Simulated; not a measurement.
# Fe(100) / 3 layers LiF / Fe(100): current against voltage, part 2 of 3

Aim: the current through Fe(100) / 3 layers LiF / Fe(100) against voltage, with the density solved under bias.

unnamed code; plane-wave DFT, PBE+D3(BJ), PAW files, collinear spin; relaxation of a short slab with its lowest layers held; PAW set soft_1 (the session's first sound run).

So far. Step 2 (Relaxing the junction's middle): One spacing between layers goes from 2.90 Å at the start to 2.26 Å. The largest force component on a free atom ends at 0.030 eV/Å, under the tolerance of 0.03, after 23 steps.

## Step 3: Current against voltage

Bulk layers are now laid under and over the relaxed middle, so that the leads repeat exactly. The density is solved on a 7×7 mesh with one point along the slab's normal, since vacuum closes the cell; the transmission takes a finer 20×20 mesh, because tunnelling weighs small parts of the zone. The current is taken at 300 K, and the energy step of 0.036 eV resolves that Fermi function; the density is filled with the wider smearing of 0.1 eV, which the coarser mesh needs. The outer part of each lead acts as a reservoir.

This step: plane-wave DFT, PBE, PAW files, collinear spin; density and current solved under bias between two reservoirs (Landauer), middle relaxed in a short slab, bulk layers laid on; PAW set soft_1.

System of this step: Fe(100) / 3 layers LiF / Fe(100). The cell holds 37 atoms: 31 Fe, 3 F and 3 Li. Its edges and angles: a = 2.866 Å, b = 2.866 Å, c = 63.964 Å, α = 90.0°, β = 90.0°, γ = 90.0°. It derives from LiF and Fe. Regions: left lead, 16 atoms (16 Fe); barrier, 6 atoms (3 F and 3 Li); right lead, 15 atoms (15 Fe). Vacuum lies along c.

The input, input.yaml:

```yaml
crystal:
  lattice:
    - [2.8665, 0.0, 0.0]
    - [0.0, 2.8665, 0.0]
    - [0.0, 0.0, 63.9643074964]
  atoms:
    - { symbol: Fe, position: [0.5, 0.5, 0.109436032], spin: 3.0 }
    - { symbol: Fe, position: [0.0, 0.0, 0.1318430595], spin: 3.0 }
    - { symbol: Fe, position: [0.5, 0.5, 0.1542500871], spin: 3.0 }
    - { symbol: Fe, position: [0.0, 0.0, 0.1766571146], spin: 3.0 }
    - { symbol: Fe, position: [0.5, 0.5, 0.1990641422], spin: 3.0 }
    - { symbol: Fe, position: [0.0, 0.0, 0.2214711697], spin: 3.0 }
    - { symbol: Fe, position: [0.5, 0.5, 0.2438781972], spin: 3.0 }
    - { symbol: Fe, position: [0.0, 0.0, 0.2662852248], spin: 3.0 }
    - { symbol: Fe, position: [0.5, 0.5, 0.2886922523], spin: 3.0 }
    - { symbol: Fe, position: [0.0, 0.0, 0.3110992799], spin: 3.0 }
    - { symbol: Fe, position: [0.5, 0.5, 0.3335063074], spin: 3.0 }
    - { symbol: Fe, position: [0.0, 0.0, 0.355913335], spin: 3.0 }
    - { symbol: Fe, position: [0.5, 0.5, 0.3783203625], spin: 3.0 }
    - { symbol: Fe, position: [0.0, 0.0, 0.4007273901], spin: 3.0 }
    - { symbol: Fe, position: [0.5, 0.5, 0.4241562978], spin: 3.0 }
    - { symbol: Fe, position: [0.0, 0.0, 0.4447264142], spin: 3.0 }
    - { symbol: F, position: [0.0, 0.0, 0.4807938592] }
    - { symbol: Li, position: [0.5, 0.5, 0.480153059] }
    - { symbol: F, position: [0.5, 0.5, 0.5117037721] }
    - { symbol: Li, position: [0.0, 0.0, 0.5117080274] }
    - { symbol: F, position: [0.0, 0.0, 0.5425952719] }
    - { symbol: Li, position: [0.5, 0.5, 0.5433649692] }
    - { symbol: Fe, position: [0.0, 0.0, 0.5786220826], spin: 3.0 }
    - { symbol: Fe, position: [0.5, 0.5, 0.5992726099], spin: 3.0 }
    - { symbol: Fe, position: [0.0, 0.0, 0.6216796375], spin: 3.0 }
    - { symbol: Fe, position: [0.5, 0.5, 0.644086665], spin: 3.0 }
    - { symbol: Fe, position: [0.0, 0.0, 0.6664936926], spin: 3.0 }
    - { symbol: Fe, position: [0.5, 0.5, 0.6889007201], spin: 3.0 }
    - { symbol: Fe, position: [0.0, 0.0, 0.7113077477], spin: 3.0 }
    - { symbol: Fe, position: [0.5, 0.5, 0.7337147752], spin: 3.0 }
    - { symbol: Fe, position: [0.0, 0.0, 0.7561218028], spin: 3.0 }
    - { symbol: Fe, position: [0.5, 0.5, 0.7785288303], spin: 3.0 }
    - { symbol: Fe, position: [0.0, 0.0, 0.8009358578], spin: 3.0 }
    - { symbol: Fe, position: [0.5, 0.5, 0.8233428854], spin: 3.0 }
    - { symbol: Fe, position: [0.0, 0.0, 0.8457499129], spin: 3.0 }
    - { symbol: Fe, position: [0.5, 0.5, 0.8681569405], spin: 3.0 }
    - { symbol: Fe, position: [0.0, 0.0, 0.890563968], spin: 3.0 }
magnetization:
  spin_polarized: true
kpoints:
  mp_grid: { grid: [7, 7, 1] }
hamiltonian:
  xc: pbe
  pseudopotentials: { kind: paw, paw: { folder: soft_1 } }
scf:
  occupations: { method: fermi_dirac, width: 0.1 }
  max_iter: 80
output:
  current_voltage:
    leads: [[5, 7], [30, 32]]
    bias: [0.25, 0.5, 1.0]
    kmesh: [20, 20]
    de: 0.036
    electrode_ends: [15, 22]
  write_potential: true
  write_density: true
  volumetric_format: npy
  elf: true
```

Run with:

```bash
$ dft run input.yaml --threads 4 --pin off --max-ram 15360MiB --backend cpu --events-out ev --progress --plain --runs-dir out
```

Numbers of over 12 decimals in the logs are rounded to 6 here.

The log of the run:

```text
[...]
Crystal: 37 atoms, lattice volume = 525.583 Å³
Basis set: ecut = 420 eV, 10289 PW (Γ)
Bands: 372, of which v1, the nominal top of the filled ones, is band 263 counted from 1 (262 counted from 0)
Symmetry: 8 space group operations
[...]
k-points: 10 of 49
[...]
Starting moments: Σ|m| = 93 μB on 31 of 37 sites
[...]
SCF iter   1: F=—  HF=-141939.163440 eV  |F-HF|=—  |Δ(HF+E_count)|=         —  Δρ=8.08e-2 (↑8.08e-2 ↓5.14e-2)  dr2=1.12e2  dr2_m=1.18e1  M=73.066 μB ∫|m|=74.243 μB  β_m=0.30  ethr=3.10e-3  ⟨swp⟩=6.5  Hψ=29021  notcnv=0  defer=509
[...]
SCF iter  18: F=-141938.644143 eV  HF=-141938.644143 eV  |F-HF|=9.39e-8  |Δ(HF+E_count)|=  4.07e-10  Δρ=8.39e-7 (↑2.63e-7 ↓8.39e-7)  dr2=9.54e-8  dr2_m=6.67e-10  M=73.510 μB ∫|m|=77.180 μB  ethr=1.70e-11  ⟨swp⟩=1.9  Hψ=17476  notcnv=0
SCF 1 converged in 18 iterations: F = -141938.644143 eV  dr2 = 9.54e-8
[...]
bias +0 V, iteration  1: dr2 2.78e-1 eV, mean Fermi level 12.1365 eV
bias +0 V, iteration  2: dr2 1.46e-1 eV, mean Fermi level 12.1389 eV
bias +0 V, iteration  3: dr2 4.07e-3 eV, mean Fermi level 12.1346 eV
bias +0 V, iteration  4: dr2 6.66e-4 eV, mean Fermi level 12.1392 eV
bias +0 V, iteration  5: dr2 1.03e-3 eV, mean Fermi level 12.1384 eV
bias +0 V, iteration  6: dr2 6.04e-4 eV, mean Fermi level 12.1389 eV
bias +0 V, iteration  7: dr2 5.18e-4 eV, mean Fermi level 12.1379 eV
bias +0 V, iteration  8: dr2 5.41e-5 eV, mean Fermi level 12.1394 eV
bias +0 V, iteration  9: dr2 1.48e-4 eV, mean Fermi level 12.1390 eV
bias +0 V, iteration 10: dr2 6.24e-5 eV, mean Fermi level 12.1390 eV
bias +0 V, iteration 11: dr2 1.96e-5 eV, mean Fermi level 12.1390 eV
bias +0 V, iteration 12: dr2 5.82e-6 eV, mean Fermi level 12.1391 eV
bias +0 V, iteration 13: dr2 4.17e-7 eV, mean Fermi level 12.1390 eV
bias +0 V, iteration 14: dr2 6.19e-7 eV, mean Fermi level 12.1390 eV
bias +0 V, iteration 15: dr2 1.29e-6 eV, mean Fermi level 12.1390 eV
bias +0 V, iteration 16: dr2 2.02e-7 eV, mean Fermi level 12.1390 eV
bias +0 V, iteration 17: dr2 5.73e-8 eV, mean Fermi level 12.1390 eV
bias +0.25 V, iteration  1: dr2 3.61e2 eV, mean Fermi level 12.1411 eV
bias +0.25 V, iteration  2: dr2 7.28e1 eV, mean Fermi level 12.1329 eV
bias +0.25 V, iteration  3: dr2 4.55e-1 eV, mean Fermi level 12.1347 eV
bias +0.25 V, iteration  4: dr2 5.90e-1 eV, mean Fermi level 12.1398 eV
bias +0.25 V, iteration  5: dr2 4.07e-1 eV, mean Fermi level 12.1275 eV
bias +0.25 V, iteration  6: dr2 1.69e-1 eV, mean Fermi level 12.1390 eV
bias +0.25 V, iteration  7: dr2 1.97e-1 eV, mean Fermi level 12.1306 eV
bias +0.25 V, iteration  8: dr2 1.05e-1 eV, mean Fermi level 12.1357 eV
bias +0.25 V, iteration  9: dr2 4.96e-3 eV, mean Fermi level 12.1356 eV
bias +0.25 V, iteration 10: dr2 4.33e-3 eV, mean Fermi level 12.1366 eV
bias +0.25 V, iteration 11: dr2 9.29e-4 eV, mean Fermi level 12.1361 eV
bias +0.25 V, iteration 12: dr2 1.54e-3 eV, mean Fermi level 12.1363 eV
bias +0.25 V, iteration 13: dr2 1.09e-3 eV, mean Fermi level 12.1359 eV
bias +0.25 V, iteration 14: dr2 2.43e-3 eV, mean Fermi level 12.1365 eV
bias +0.25 V, iteration 15: dr2 6.21e-4 eV, mean Fermi level 12.1362 eV
bias +0.25 V, iteration 16: dr2 9.04e-5 eV, mean Fermi level 12.1363 eV
bias +0.25 V, iteration 17: dr2 5.36e-4 eV, mean Fermi level 12.1361 eV
bias +0.25 V, iteration 18: dr2 3.24e-5 eV, mean Fermi level 12.1362 eV
bias +0.25 V, iteration 19: dr2 1.19e-5 eV, mean Fermi level 12.1362 eV
bias +0.25 V, iteration 20: dr2 1.01e-5 eV, mean Fermi level 12.1361 eV
bias +0.25 V, iteration 21: dr2 5.87e-6 eV, mean Fermi level 12.1361 eV
bias +0.25 V, iteration 22: dr2 2.06e-6 eV, mean Fermi level 12.1361 eV
bias +0.25 V, iteration 23: dr2 7.04e-7 eV, mean Fermi level 12.1361 eV
[...]
bias +0.5 V, iteration  2: dr2 7.88e-6 eV, mean Fermi level 12.1332 eV
bias +0.5 V, iteration  3: dr2 1.30e-6 eV, mean Fermi level 12.1332 eV
bias +0.5 V, iteration  4: dr2 2.00e-7 eV, mean Fermi level 12.1332 eV
bias +0.5 V, iteration  5: dr2 9.20e-7 eV, mean Fermi level 12.1332 eV
bias +0.5 V, iteration  6: dr2 5.87e-8 eV, mean Fermi level 12.1332 eV
bias +1 V, iteration  1: dr2 2.59e-5 eV, mean Fermi level 12.1274 eV
bias +1 V, iteration  2: dr2 6.19e-6 eV, mean Fermi level 12.1273 eV
bias +1 V, iteration  3: dr2 7.17e-6 eV, mean Fermi level 12.1273 eV
bias +1 V, iteration  4: dr2 3.39e-7 eV, mean Fermi level 12.1273 eV
bias +1 V, iteration  5: dr2 2.19e-7 eV, mean Fermi level 12.1272 eV
bias +1 V, iteration  6: dr2 1.13e-6 eV, mean Fermi level 12.1272 eV
bias +1 V, iteration  7: dr2 4.84e-8 eV, mean Fermi level 12.1272 eV
transmission: 545 of 5412 steps passed
transmission: 1086 of 5412 steps passed
[...]
transmission: 5676 of 5676 steps passed
[...]
SCF converged after 18 iterations
Magnetization: 73.5096 μB (299.7548 up, 226.2452 down)
Absolute magnetization: 77.1838 μB (∫|ρ↑−ρ↓|, with the PAW one-centre terms)
[...]
Per-site moments (μB) at R_I (Å): [(2.983628, 1.024016), (2.415115, 1.024016), (2.413814, 1.024016), (2.291741, 1.024016), (2.298290, 1.024016), (2.274320, 1.024016), (2.280321, 1.024016), (2.269319, 1.024016), (2.275246, 1.024016), (2.273964, 1.024016), (2.277743, 1.024016), (2.294546, 1.024016), (2.299412, 1.024016), (2.490777, 1.024016), (2.363949, 0.996819), (2.847270, 0.951650), (0.024280, 0.815679), (-0.0019890 [...]
Free energy (F): -141938.644143 eV
[...]
Internal energy: -141937.563993 eV  (E = F + TS)
E sigma→0 (E₀):  -141938.104068 eV
Entropy (-TS):   -1.080150 eV (-29.193 meV/atom)
Fermi energy:    12.132850 eV
[...]
--- Band table (eV; the first three rows and the last of 20) ---
  k-point 0 ↑: bands = [... 259 lower, 10.9081, 10.9206, 11.0140, 11.0173, 11.0274, 11.0274, 11.0406, 11.0712, ... 105 higher]
  k-point 1 ↑: bands = [... 259 lower, 10.8922, 10.8927, 10.9343, 10.9577, 10.9671, 10.9899, 11.0261, 11.0781, ... 105 higher]
  k-point 2 ↑: bands = [... 259 lower, 10.9109, 10.9157, 10.9202, 10.9600, 10.9666, 10.9868, 10.9880, 11.0108, ... 105 higher]
  k-point 9 ↓: bands = [... 259 lower, 14.0654, 14.0664, 14.0697, 14.0700, 14.0803, 14.0810, 14.0848, 14.0938, ... 105 higher]
--- Current–voltage curve ---
  leads      : [5, 7] from 7.00 to 25.63 and [30, 32] from 38.33 to 56.96 Å, reservoirs outside 18.86 and 45.11
  electrodes : end at 28.45 and 37.01 Å
  density    : 396 bands, filled at a thermal energy of 1.000e-1 eV; current at 300 K
  bias (V)   current (A)   every other point   every other energy   edges, levels   drop (V)   electrons moved   misfit (meV)   iterations
        +0      0.0000e0            0.0000e0             0.0000e0        0.0000e0     +0.000            0.00e0           45.5   17
     +0.25     2.6596e-9           3.1952e-9            2.6534e-9       1.9534e-9     +0.250           1.54e-3           45.6   26
      +0.5     4.4171e-9           4.8114e-9            4.4082e-9       3.6006e-9     +0.500           3.09e-3           45.7   6
        +1     8.1762e-9           7.6486e-9            8.0978e-9       6.1998e-9     +0.999           6.17e-3           45.8   7
  At 0 V the conductance is 2.4853e-8 S, 3.0247e11 S/m².
```

It took 1.7 h on 4 threads of Arm Neoverse V1, shared host; peak memory 7.2 GiB.

Reading the cycles: dr2 is the Hartree energy of the density residual (eV), the measure of convergence; HF is the Harris–Foulkes estimate of the energy, which meets the free energy F at convergence.

This step gave:

```
free energy                               : -141938.6441 eV
energy at zero smearing                   : -141938.1041 eV
Fermi energy                              : 12.13 eV
magnetization                             : 73.51 μB
absolute magnetization                    : 77.18 μB
conductance at 0 V                        : 3.02e11 S/m²
conductance at 0 V per cell               : 3.21e-4 G₀
current at 0.25 V                         : 2.66e-9 A
voltage drop at 0.25 V                    : 0.2499 V
current at 0.5 V                          : 4.42e-9 A
voltage drop at 0.5 V                     : 0.4998 V
current at 1 V                            : 8.18e-9 A
voltage drop at 1 V                       : 0.9994 V
cell area                                 : 8.217 Å²
I/V at the lowest positive bias, per cell : 1.37e-4 G₀
```

Cell area 8.217 Å². Table of current through one cell by bias:

```
bias (V)  I (nA)  current ampere up (nA)  current_ampere down (nA)
   0.000       0                       0                         0
   0.250    2.66                    1.11                      1.55
   0.500    4.42                    2.54                      1.88
   1.000    8.18                    6.57                      1.61
```

Curves for up to five of the biases; the window between the two Fermi levels is ±V/2. The transmission per spin, zone mean, spin up by energy, zero at the mean Fermi level; read off at these points:

```
energy (eV)     0 V  0.25 V   0.5 V     1 V
     -0.792       -       -       -  5.0e-4
     -0.720       -       -       -  8.8e-4
     -0.648       -       -       -  5.6e-4
     -0.612       -       -       -  6.3e-4
     -0.540       -       -  1.9e-4  1.9e-4
     -0.468       -       -  1.7e-4  2.1e-4
     -0.396       -  1.5e-4  1.5e-4  2.1e-4
     -0.360       -  1.5e-4  1.5e-4  1.7e-4
     -0.288  1.4e-4  1.3e-4  1.4e-4  1.8e-4
     -0.216  1.4e-4  1.2e-4  1.3e-4  1.8e-4
     -0.144  1.2e-4  1.2e-4  1.2e-4  1.7e-4
     -0.108  1.0e-4  1.2e-4  1.1e-4  1.7e-4
     -0.036  1.1e-4  1.1e-4  1.4e-4  1.6e-4
      0.000  1.1e-4  1.1e-4  1.4e-4  1.4e-4
      0.036  1.1e-4  1.1e-4  1.3e-4  1.4e-4
      0.108  1.1e-4  1.2e-4  1.2e-4  1.5e-4
      0.144  1.3e-4  1.2e-4  1.3e-4  1.5e-4
      0.180  3.7e-4  1.2e-4  1.2e-4  1.5e-4
      0.216  3.0e-4  1.2e-4  1.2e-4  2.8e-4
      0.288  2.2e-4  3.0e-4  1.2e-4  1.6e-4
      0.360       -  1.9e-4  1.3e-4  1.5e-4
      0.396       -  1.8e-4  2.2e-4  1.5e-4
      0.468       -       -  2.2e-4  1.5e-4
      0.540       -       -  1.9e-4  1.5e-4
      0.612       -       -       -  1.5e-4
      0.648       -       -       -  1.4e-4
      0.720       -       -       -  1.7e-4
      0.792       -       -       -  1.7e-4
```

Curves for up to five of the biases; the window between the two Fermi levels is ±V/2. Table of transmission per spin, zone mean, spin down by energy, zero at the mean Fermi level; read off at these points:

```
energy (eV)     0 V  0.25 V   0.5 V     1 V
     -0.792       -       -       -  4.2e-4
     -0.684       -       -       -  4.1e-4
     -0.576       -       -       -  2.0e-4
     -0.468       -       -  2.6e-4  1.8e-4
     -0.324       -  2.4e-4  2.6e-4  3.3e-5
     -0.216  3.5e-4  3.0e-4  2.0e-4  4.6e-5
     -0.108  3.9e-4  3.7e-4  5.2e-5  3.1e-5
      0.000  7.2e-4  1.0e-4  4.6e-5  1.8e-5
      0.072  6.9e-4  6.5e-5  4.2e-5  1.1e-5
      0.108  3.6e-4  6.0e-5  4.0e-5  1.2e-5
      0.216  3.2e-5  4.3e-5  1.5e-5  1.4e-5
      0.324       -  1.1e-5  2.0e-5  1.7e-5
      0.468       -       -  5.3e-6  2.8e-5
      0.576       -       -       -  5.6e-4
      0.684       -       -       -  1.6e-5
      0.792       -       -       -  4.2e-5
```

The open channels of the leads at 0 V, zone mean by energy, zero at the Fermi level:

```
energy (eV)  channels left up  channels_left down  channels right up  channels_right down
     -0.288              2.23                1.24               2.23                 1.27
     -0.252              2.19                1.11               2.17                 1.15
     -0.216              2.23                1.04               2.21                 1.08
     -0.180              2.21                1.01               2.25                 1.01
     -0.144              2.10               0.985               2.08                0.985
     -0.108              2.12               0.985               2.08                0.985
     -0.072              2.08               0.965               2.04                0.945
     -0.036              2.10               0.945               2.10                0.965
      0.000              1.97               0.925               1.96                0.925
      0.036              1.82               0.825               1.82                0.845
      0.072              1.76                0.81               1.76                 0.81
      0.108              1.58               0.835               1.58                0.835
      0.144              1.44               0.815               1.43                0.835
      0.180              1.29               0.855               1.33                0.835
      0.216              1.18               0.885               1.18                0.895
      0.252              1.12               0.935               1.12                0.925
      0.288              1.09               0.885               1.09                0.905
```

Table of Hartree potential energy less that at 0 V, planar mean by z:

```
z (Å)  0.25 V (eV)  0.5 V (eV)  1 V (eV)
  2.5       0.0568       0.114     0.228
  5.0        0.112       0.225     0.449
  7.5        0.122       0.244     0.488
 10.0        0.122       0.244     0.488
 12.5        0.122       0.244     0.488
 15.0        0.122       0.244     0.488
 17.5        0.122       0.243     0.486
 20.0        0.122       0.244     0.488
 22.5        0.122       0.244     0.488
 25.0        0.122       0.244     0.488
 27.5        0.122       0.244     0.488
 30.0       0.0967       0.193     0.387
 32.5      0.00469     0.00942    0.0188
 35.0      -0.0884      -0.177    -0.354
 37.5       -0.128      -0.256    -0.513
 40.0       -0.128      -0.256    -0.512
 42.5       -0.128      -0.256    -0.512
 45.0       -0.128      -0.256    -0.512
 47.5       -0.128      -0.256    -0.511
 50.0       -0.128      -0.256    -0.512
 52.5       -0.128      -0.256    -0.512
 55.0       -0.128      -0.256    -0.512
 57.5       -0.129      -0.258    -0.516
 60.0      -0.0971      -0.194    -0.387
 62.5      -0.0379     -0.0758    -0.151
```

Spin density in the ca plane at fractional y = 0.000, with atoms of Fe and F and Li within 0.2 Å of it.

Values in e/Å³, 5 rows by 16 columns, each cell a mean:
```
1.6 0.0 0.6 1.4 0.0 1.3 1.1 0.0 0.0 0.0 0.0 0.0 0.0 0.1 2.1 0.1
0.1 0.0 0.0 0.1 0.0 0.0 0.1 0.0 0.0 0.0 0.0 0.0 0.0 0.0 0.1 0.0
0.0 0.0 0.0 0.0 0.0 0.0 0.0 0.0 0.0 0.0 0.0 0.0 0.0 0.0 0.0 0.0
0.3 0.0 0.1 0.3 0.0 0.2 0.2 0.0 0.0 0.0 0.0 0.0 0.0 0.1 0.4 0.0
2.5 0.0 1.0 2.2 0.0 2.1 1.7 0.0 0.0 0.0 0.0 0.0 0.0 0.2 3.3 0.2
```
Columns run along c (16.0 Å, from fractional 0.36 to 0.61 of the cell), rows up along a (2.9 Å). Atoms in or near the plane, at fractional coordinates: Fe at (0.36, 0.00), Fe at (0.40, 0.00), Fe at (0.44, 0.00), F at (0.48, 0.00), Li at (0.51, 0.00), F at (0.54, 0.00), Fe at (0.58, 0.00).

Electrostatic potential energy in the ca plane at fractional y = 0.000, with atoms of Fe and F and Li within 0.2 Å of it. With pseudopotentials it is smooth inside the atoms' cores, unlike the true potential.

Ten even steps from '0' (-45 eV) to '9' (14 eV), each cell a mean:
```
97300289972003899500159942379744798323896100
99633699985337999743479986799977899868998533
99988999999889999988899999999999999999999888
99999999999999999999999999999999999999999999
99999999999999999999999999999999999999999999
99866899997568999865689998999988999989999756
98411489973115999620269963489865799535997311
97200179961003899400048831269732697212895100
```
Columns run along c (16.0 Å, from fractional 0.34 to 0.59 of the cell; values clipped at the 3rd and 97th percentile), rows up along a (2.9 Å). Atoms in or near the plane, at fractional coordinates: Fe at (0.36, 0.00), Fe at (0.40, 0.00), Fe at (0.44, 0.00), F at (0.48, 0.00), Li at (0.51, 0.00), F at (0.54, 0.00), Fe at (0.58, 0.00).

Valence density in the ca plane at fractional y = 0.000, with atoms of Fe and F and Li within 0.2 Å of it. It is the smooth field of the valence electrons, not physical close to the nuclei.

Ten steps, logarithmic in the rise over the least value, from '0' (0 e/Å³) to '9' (28 e/Å³), each cell a mean:
```
98511137984111489731257631156302576312688621
55211114542111245410124320011001343101355311
21111111111111112100001100000000111000111111
11111111111111111000000000000000000000011111
11111111111111111100000000000000000000011111
33111112331111133210012210000000222100233211
77411126763111367621146530034102465211477411
99511138995111589841268741267413687412699621
```
Columns run along c (16.0 Å, from fractional 0.36 to 0.61 of the cell), rows up along a (2.9 Å). Atoms in or near the plane, at fractional coordinates: Fe at (0.36, 0.00), Fe at (0.40, 0.00), Fe at (0.44, 0.00), F at (0.48, 0.00), Li at (0.51, 0.00), F at (0.54, 0.00), Fe at (0.58, 0.00).

The biased cycles converged, and the potential of a lead differs from one period to the next by at most 46 meV, within some hundredths of an eV as wanted.

By hand: at 1 V the transmission averages 1.0e-4 per spin between −V/2 and V/2, so I ≈ G0 T V = 7.748×10⁻⁵ S × 1.0e-4 × 1 V = 7.9e-9 A, against 8.2e-9 A from the program's sum.

## Step 4: Differences of the sweep

This step: plane-wave DFT, PBE, PAW files, collinear spin; density and current solved under bias between two reservoirs (Landauer), differences of the sweep; PAW set soft_1.

Table of dI/dV by differences by bias:

```
bias (V)  dI/dV by differences (G0 a cell)
   0.125                            1.4e-4
   0.375                            9.1e-5
   0.750                            9.7e-5
```

(Continued in part 3 of 3.)

[Logs are printed without paths, hosts, clocks, repeated set-up lines and the standing remarks that a program may print on its own settings, such as how far it seeks lower states.]

[Hosts, paths, dates, database ids (printed as entryN), source tags and the programs' standing remarks are cut or masked in the printed files.]
